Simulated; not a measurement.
Entries from a set of simulations; values are calculated unless marked as measured.

```
! title: Au-Zn stack of (100) layers: lattice stability ahead of a resistivity run
! method: DFT PBEsol, scalar-relativistic, plane waves, PAW; PAW set soft_1
! program: unnamed code
! settings of one run: cutoff 420 eV, 9×9×1 k-mesh, Methfessel-Paxton occupations, smearing width 0.2 eV, 3×3×1 q-mesh, PAW set soft 1
! cost: 5 runs, 87 s in all on 8 threads of Arm Neoverse V2, shared host (the runs of this entry)
! notes: Values taken over the cell’s volume include its vacuum. The program’s warnings: vibrations at or below zero. No spin–orbit coupling, which matters for Au. The structure is a hand-built model. The structure was built by hand as an ordered model, and its stability against other phases was not tested.
! phonon run of the rows without a label of their own: PBEsol, q 3×3×1, k 9×9×1
! softest mode on the q mesh: 19 cm⁻¹ at q = (0, -0.333, 0)
! highest frequency, solved or plainly interpolated: 174 cm⁻¹
CELL_PARAMETERS angstrom
2.69637 0.00000 0.00000
0.00000 2.69637 0.00000
0.00000 0.00000 27.72580
ATOMIC_POSITIONS crystal
Au 0.00000 0.00000 0.19791
Zn 0.50000 0.50000 0.26963
```

[Logs are printed without paths, hosts, clocks, repeated set-up lines and the standing remarks that a program may print on its own settings, such as how far it seeks lower states.]

[Hosts, paths, dates, database ids (printed as entryN), source tags and the programs' standing remarks are cut or masked in the printed files.]
